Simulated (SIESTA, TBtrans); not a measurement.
# Green-function transport: 17 atomic layers of GaSb(001), Sb-terminated, between Mo(100) leads (relaxed at zero bias, lead layers held), part 3 of 3

Which level of theory is enough for the transmission of 17 atomic layers of GaSb(001), Sb-terminated, between Mo(100) leads (relaxed at zero bias, lead layers held)? The current runs along the third cell vector; the first and last atoms are layers of the leads.

SIESTA 5.4.2 and TBtrans 5.4.2; PBE, numerical atomic orbitals (DZP), PseudoDojo norm-conserving files converted to PSML; other levels are named step by step (the session's first sound run).

So far, conductance (G₀): step 5 (T(E) at 0 V, case PBE, DZP, periodic) 0.0583. Also open channels of the lead: step 5 3.32.

## (7) T(E) at 0 V, case basis SZP

This step: PBE, numerical atomic orbitals (SZP), PseudoDojo norm-conserving files converted to PSML; Hamiltonian of the periodic cell between leads' self-energies (TBtrans 5.4.2).

TBT.fdf

```
TS.Voltage 0 eV
TBT.HS DEV.TSHS
%block TBT.k
  12 0 0 0.0
  0 12 0 0.0
  0 0 1 0.0
%endblock TBT.k
%block TBT.Contour.line
  from -1.02 eV to 1.02 eV
  delta 0.04 eV
  method mid-rule
%endblock TBT.Contour.line
TBT.T.Bulk true
TBT.DOS.Gf true
TBT.T.Eig 0
TBT.Elecs.Eta 0.0001 eV
%include DEV.fdf
```

On the command line:

```sh
$ OMP_NUM_THREADS=1 mpirun -n 4 tbtrans TBT.fdf > szp.tbt0.out
```

The program printed:

```text
[set-up: chosen lines alone; mixer, timer, moment and ruler lines and repeats of a warning are left out throughout]
                           *  WELCOME TO TBtrans  *
reinit: Reading from file TBT.fdf
reinit: System Label: DEV
tbt: Number of transport k-points = 74
tbt: Electronic temperature (reference)             =  300.0000 K
tbt: No applied bias
tbt:           >> Electrodes <<
tbt: >> Left
tbt:   Chemical shift                               =    0.000000 eV
tbt:   Electronic temperature                       =  300.000000 K
[...]
Overlap          :  S(85,5207)|@R=2 = -0.528E-11
 Right principal cell is extending out with 128 elements:
    Atom 1 connects with atom 7
    Orbital 7 connects with orbital 85
    Hamiltonian value: |H(7,7885)|@R=-2 =  0.431E-06 eV
    Overlap          :  S(7,7885)|@R=-2 = -0.528E-11
Region (27): [A]-device
  [ 9 -- 35 ]
  [ 1 -- 8 ]
  [ 9 -- 14 ]
  [ 36 -- 43 ]
  [ 29 -- 35 ]
Region (5): [TRI] device region
tbt: [memory] sum of electrode and sparse: 13.599 MB
tbt: Estimated file size of DEV.TBT.nc: 8.345 MB
[...]
Currents (ensure entire Fermi function window):
Left -> Right, V [V] / I [A]:  0.00000     V /  0.00000     A
Left -> Right, V [V] / P [W]:  0.00000     V /  0.00000     W
```

Elapsed: 2.4 min, on 4 MPI ranks of Arm Neoverse V1, shared host; peak memory 0.24 GiB.

This step gave:

| Quantity | Value |
| --- | --- |
| transmission at the Fermi level | 0.05702 |
| conductance | 0.05088 G₀ |
| conductance per area | 1.97e13 S/m² |

One spin. Table of transmission by energy, zero at the Fermi level:

energy (eV), transmission and a bar:
```
   -1.000      0.136 #################
   -0.960      0.158 ####################
   -0.920      0.170 #####################
   -0.880      0.136 ################
   -0.840      0.112 #############
   -0.800      0.100 ############
   -0.720      0.103 ############
   -0.680      0.066 #######
   -0.640      0.070 ########
   -0.560      0.051 #####
   -0.520      0.069 #######
   -0.480      0.072 ########
   -0.440      0.047 ####
   -0.400      0.043 ####
   -0.360      0.029 ##
   -0.280      0.032 ##
   -0.240      0.036 ###
   -0.200      0.036 ###
   -0.120      0.051 #####
   -0.080      0.063 #######
   -0.040      0.066 #######
    0.000      0.057 ######
    0.040      0.037 ###
    0.080      0.024 #
    0.120      0.016 
    0.200      0.015 
    0.240      0.016 
    0.280      0.043 ####
    0.360      0.053 #####
    0.400      0.062 ######
    0.440      0.065 #######
    0.520      0.077 ########
    0.560      0.093 ###########
    0.640      0.114 ##############
    0.680      0.112 #############
    0.720      0.109 #############
    0.800      0.142 #################
    0.840      0.180 ######################
    0.880      0.138 #################
    0.960      0.173 ######################
    1.000      0.235 ##############################
```

The conductance is 0.0509 G0, 13 % under that of the case PBE, DZP, periodic. That is a thermal mean; T at the Fermi level itself gives 0.0570 G0, and T(E) is not smooth near it. Per area that is a resistance of 0.0507 Ω µm².

## (8) The ladder of levels

This step: transmission of one junction over levels of basis, functional and code, with cost (SIESTA post-processed).

The levels are set side by side. They share one geometry, unless a row names other leads, so they differ by the settings that each row names.

Times from shared hosts. Ladder, by row:

| level | program | T at E_F, sum over listed spins | conductance (G0) | r.m.s. of T(E) from the first row | core-minutes, all zero-bias steps |
| --- | --- | --- | --- | --- | --- |
| PBE, DZP, periodic | TBtrans | 0.07505 | 0.0583 | 0 | 93.84 |
| basis SZP | TBtrans | 0.05702 | 0.05088 | 0.01294 | 37.4 |

1e-10 stands for smaller values and for energies where a level's lead has no channel. Transmission against energy, zero at the Fermi level:

| energy (eV) | PBE, DZP, periodic | basis SZP |
| --- | --- | --- |
| -1.000 | 0.143 | 0.136 |
| -0.920 | 0.166 | 0.170 |
| -0.800 | 0.0956 | 0.0996 |
| -0.720 | 0.0888 | 0.103 |
| -0.600 | 0.0771 | 0.0738 |
| -0.520 | 0.0695 | 0.0695 |
| -0.440 | 0.0928 | 0.0470 |
| -0.320 | 0.0361 | 0.0311 |
| -0.240 | 0.0392 | 0.0356 |
| -0.160 | 0.0390 | 0.0402 |
| -0.040 | 0.0606 | 0.0656 |
| 0.000 | 0.0751 | 0.0570 |
| 0.040 | 0.0473 | 0.0367 |
| 0.160 | 0.0169 | 0.0123 |
| 0.240 | 0.0163 | 0.0156 |
| 0.320 | 0.0505 | 0.0392 |
| 0.440 | 0.0698 | 0.0651 |
| 0.520 | 0.0830 | 0.0767 |
| 0.600 | 0.125 | 0.111 |
| 0.720 | 0.123 | 0.109 |
| 0.800 | 0.154 | 0.142 |
| 0.840 | 0.167 | 0.180 |
| 0.920 | 0.132 | 0.133 |
| 1.000 | 0.236 | 0.235 |

## (9) Outcome

| Property | Result |
| --- | --- |
| conductance, PBE, DZP, periodic | 0.0583 G₀ |
| conductance, basis SZP | 0.0509 G₀ |
| largest force component left on a free atom in the relaxation shown, at its settings | 0.0634 eV/Å |

The conductance is 0.0583 G0 by PBE, DZP, periodic and spans 0.0509 (basis SZP) to 0.0583 G0 (PBE, DZP, periodic) over the 2 levels of the ladder counted here; side tests aren't counted. So the choice hardly matters here. In the case PBE, DZP, periodic the junction passes 1.8 % of what the lead's channels allow. Among rungs that give a conductance the cost spans 37 to 94 core-minutes on shared hosts, where costs within about 30 % count as alike and the number of cycles enters too; no other level comes within 10 % of the conductance by PBE, DZP, periodic. In the case basis SZP T(E) doesn't run one way near the Fermi level; it lies from 0.024 to 0.066 within 0.08 eV. The transverse mesh and the energy step were not refined, so the conductance is not shown to be converged. The barrier is strained to the lead's lattice, with one termination and registry; semilocal functionals give it too small a gap. Of the session's 8 records, 1 is not shown: repeated electrode runs and relaxations, cycles of the same form as earlier ones, some side tests of settings, or summaries that rest on unsound runs.

[Logs are printed without paths, hosts, clocks, repeated set-up lines and the standing remarks that a program may print on its own settings, such as how far it seeks lower states.]

[Hosts, paths, dates, database ids (printed as entryN), source tags and the programs' standing remarks are cut or masked in the printed files.]

[The hand estimate by Mott's formula is printed only where it lies within 25 % of the full integral.]
